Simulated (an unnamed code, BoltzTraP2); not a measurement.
# Band extrema and thermoelectric coefficients of LuAlN2 (invented, alpha-NaFeO2 type), part 2 of 2

Aim: where do the bands of LuAlN2 (invented, alpha-NaFeO2 type) have their extrema, how heavy are electrons and holes, and what Seebeck coefficient follows?

unnamed code; DFT PBE, scalar-relativistic, plane waves, PAW.

So far, gap on the ground-state mesh (eV): step 2 (a first look on a coarse mesh) 1.11; step 3 (relaxing cell and atoms) 0.758; step 4 (relaxing cell and atoms, k-mesh 12×12×12, smearing width 0.02 eV) 0.691; step 7 (k-mesh 12×12×12, smearing width 0.01 eV, other band count) 0.691.

**9. The same bands in BoltzTraP2**

BoltzTraP2 reads the same dense bands, as an independent check.

This step: DFT PBE, scalar-relativistic, plane waves, PAW; rigid bands, constant relaxation time (BoltzTraP2 26.3.1).

On the command line:

```
> btp2 -vv -n 2 interpolate -m 10 -e -0.1 -E 0.1 boltztrap.boltztrap
> btp2 -vv -n 2 integrate interpolation.bt2 300:801:250
```

It took 7.9 s on 2 threads of AMD EPYC 9R45, shared host; peak memory 0.8 GiB; 9 s of CPU time.

Resolved: 1.6 or more steps of the interpolation mesh to the thermal or Fermi wavevector, and some 400 points in the thermal shell; interpolated between the rows of .condtens and .halltens to the stated doping; y agrees with x. Transport, by row:

```tsv
T (K)	doping (cm^-3, + holes)	mu - E_VBM (eV)	S x (uV/K)	S z (uV/K)	sigma/tau x (1/(Ω m s))	sigma/tau z (1/(Ω m s))	kappa_e/tau x (W/(m K s))	kappa_e/tau z (W/(m K s))	R_H xyz, B along z (cm³/C)	resolved by the mesh
300	-1.00e21	1.103	-27	-24.7	7.38e19	7.65e19	5.48e14	5.53e14	-0.00572	yes
300	-3.00e20	0.8834	-55.5	-52.2	2.44e19	2.66e19	1.73e14	1.84e14	-0.0192	no
300	-1.00e20	0.7811	-104.8	-103.3	8.58e18	9.42e18	5.56e13	6.00e13	-0.0572	no
300	-3.00e19	0.7184	-183	-184	2.62e18	2.86e18	1.57e13	1.69e13	-0.191	no
300	-1.00e19	0.6802	-267.7	-269.1	8.84e17	9.58e17	5.14e12	5.55e12	-0.568	no
300	-1.00e18	0.6161	-461.1	-462	8.94e16	9.69e16	5.06e11	5.52e11	-5.62	no
300	1.00e18	0.0581	426.9	410.1	3.09e16	1.26e17	1.78e11	6.50e11	6.23	yes
300	1.00e19	-0.0089	234.9	219	3.12e17	1.23e18	1.81e12	6.47e12	0.613	yes
300	3.00e19	-0.0521	151.8	137	9.35e17	3.49e18	5.69e12	1.94e13	0.204	no
300	1.00e20	-0.128	82.1	66	2.99e18	9.74e18	2.04e13	6.20e13	0.0632	yes
300	3.00e20	-0.2524	52.3	34.1	8.71e18	2.17e19	6.31e13	1.50e14	0.0209	yes
300	1.00e21	-0.4778	34.6	13.2	2.90e19	4.12e19	2.22e14	3.03e14	0.00599	yes
550	-1.00e21	1.098	-47.4	-44.5	7.41e19	7.58e19	9.56e14	9.67e14	-0.00566	yes
550	-3.00e20	0.8743	-95.3	-92.4	2.43e19	2.60e19	2.89e14	3.05e14	-0.019	yes
550	-1.00e20	0.7619	-163.8	-162	8.43e18	9.15e18	9.21e13	9.79e13	-0.057	yes
550	-3.00e19	0.6812	-255.9	-254.9	2.57e18	2.79e18	2.68e13	2.85e13	-0.19	yes
550	-1.00e19	0.622	-346.8	-346.1	8.60e17	9.35e17	8.85e12	9.41e12	-0.57	yes
550	-1.00e18	0.5097	-543	-541.6	8.63e16	9.38e16	9.09e11	1.03e12	-5.69	yes
550	1.00e18	0.1554	508	484.8	3.06e16	1.08e17	4.13e11	1.03e12	6.17	yes
550	1.00e19	0.0413	315.2	290	3.04e17	1.06e18	3.40e12	9.45e12	0.622	yes
550	3.00e19	-0.0214	226.7	201.1	9.08e17	3.05e18	1.04e13	2.83e13	0.208	yes
550	1.00e20	-0.1123	143.2	115.5	2.96e18	8.92e18	3.69e13	9.26e13	0.0631	yes
550	3.00e20	-0.2421	92.1	60.9	8.73e18	2.06e19	1.17e14	2.40e14	0.0207	yes
550	1.00e21	-0.4626	68	31	2.88e19	4.03e19	4.26e14	5.57e14	0.00626	yes
800	-1.00e21	1.091	-68.1	-63.7	7.35e19	7.48e19	1.33e15	1.32e15	-0.00567	yes
800	-3.00e20	0.8588	-129.7	-125.9	2.39e19	2.54e19	3.94e14	4.08e14	-0.019	yes
800	-1.00e20	0.7321	-207.1	-204.1	8.23e18	8.85e18	1.27e14	1.32e14	-0.0571	yes
800	-3.00e19	0.6297	-303.8	-301	2.50e18	2.70e18	3.77e13	3.97e13	-0.19	yes
800	-1.00e19	0.5485	-395.4	-391.5	8.39e17	9.07e17	1.32e13	1.52e13	-0.569	yes
800	-1.00e18	0.3973	-519.3	-420.2	1.02e17	1.20e17	7.78e12	1.85e13	-4.38	yes
800	1.00e18	0.2601	193.5	370.6	4.83e16	1.23e17	1.40e13	1.80e13	0.0195	yes
800	1.00e19	0.1078	368.2	335.2	3.01e17	9.21e17	7.47e12	1.37e13	0.61	yes
800	3.00e19	0.0242	283.9	246.3	8.94e17	2.67e18	1.70e13	3.53e13	0.208	yes
800	1.00e20	-0.0854	195.2	154.9	2.94e18	8.01e18	5.69e13	1.13e14	0.0627	yes
800	3.00e20	-0.224	133.6	88.9	8.72e18	1.92e19	1.80e14	3.10e14	0.0207	yes
800	1.00e21	-0.4416	100	53.2	2.86e19	3.92e19	6.30e14	8.18e14	0.00646	yes
```

Where its mesh resolves the carriers it lies within 5 µV/K of the own sums, in the mean over directions.

**10. Another input tried, k-mesh 12×12×12**

In this try the input is made faulty on purpose, to show what that does.

An input tried on the way.

This step: DFT PBE, scalar-relativistic, plane waves, PAW (unnamed code).

input.yaml

```yaml
crystal:
  lattice:
    - [1.582237731, 0.91350555, 5.0867876139]
    - [-1.582237731, 0.91350555, 5.0867876139]
    - [0.0, -1.8270105897, 5.0867877055]
  atoms:
    - { symbol: Al, position: [1.0, 0.0, 0.0] }
    - { symbol: Lu, position: [0.5, 0.5, 0.5] }
    - { symbol: "N", position: [0.2594583933, 0.2594583933, 0.2594583933] }
    - { symbol: "N", position: [0.7405416067, 0.7405416067, 0.7405416067] }
kpoints:
  mp_grid: { grid: [12, 12, 12] }
hamiltonian:
  xc: pbe
scf:
  occupations: { method: fixed }
output:
  forces: true
  stress: true
  eigenvalues: true
  eigenstates: { kpoints: [[0, 0, 0]], nscf_kmesh: { grid: [4, 4, 4] } }
```

On the command line:

```
> dft run input.yaml --threads 2 --pin off --max-ram 5120MiB --backend cpu --events-out ev --progress --plain --runs-dir out
```

Elapsed: 0.06 s, on 2 threads; peak memory 0.088 GiB.

The program refused the input before any cycle.

The program's message: “Error: inconsistent input (output.eigenstates.nscf_kmesh, output.eigenstates.kpoints): are both given — the table is made on a mesh or at listed k-points; remove one”

The fault put into the input: a mesh and a list of points at once; the table takes one of them.

**11. Summary of results**

* gap: 0.691 eV, indirect
* valence-band maximum: Γ
* conduction-band minimum: F
* electron masses (mₑ): 0.194, 0.238, 1.22
* electron valleys: 3
* hole masses (mₑ): 0.19, 0.858, 0.86
* Seebeck coefficient at 300 K, n-type 1e19 cm⁻³ (x, y, z): -270, -270, -269 µV/K
* Seebeck coefficient at 300 K, p-type 1e19 cm⁻³ (x, y, z): 231, 231, 218 µV/K

**Reading.** LuAlN2 (invented, alpha-NaFeO2 type) has an indirect gap of 0.69 eV at this level, from Γ to F, with conductivity masses of 0.29 mₑ (from the curvature) for electrons and 0.40 mₑ for holes. The conduction valley is strongly anisotropic: its heaviest mass is 6.3 times its lightest. At 1e20 cm⁻³ and 300 K the power factor over τ is larger for electrons, by a factor of 3.2; equal relaxation times are assumed, which favours heavy bands. At low doping and high temperature, carriers excited across this gap cut the Seebeck coefficient and raise the Lorenz number. BoltzTraP2 and the finer own interpolation differ by 2 µV/K in the median over 6 shared points, 4 at most. Between 1e17 and 1e18 cm⁻³ the Seebeck coefficient of holes falls by 198 µV/K, the (k/e) ln 10 = 198 µV/K a decade of a non-degenerate gas. The Lorenz number goes from 1.81 there (1.86 for one parabolic band at constant τ) to 2.54 at 1e21 cm⁻³, near the degenerate limit of 2.44, in 1e-8 V²/K². Semilocal functionals usually give gaps that are too small, and light masses that are too light along with them. Spin–orbit coupling is left out, which can shift and split bands of the heavier elements. The structure was built on a prototype and is not known to exist; its stability against other structures was not tested.

[Launcher and loader lines and one remark on files are left out of these logs.]

[Logs are printed without paths, hosts, clocks, repeated set-up lines and the standing remarks that a program may print on its own settings, such as how far it seeks lower states.]

[Hosts, paths, dates, database ids (printed as entryN), source tags and the programs' standing remarks are cut or masked in the printed files.]
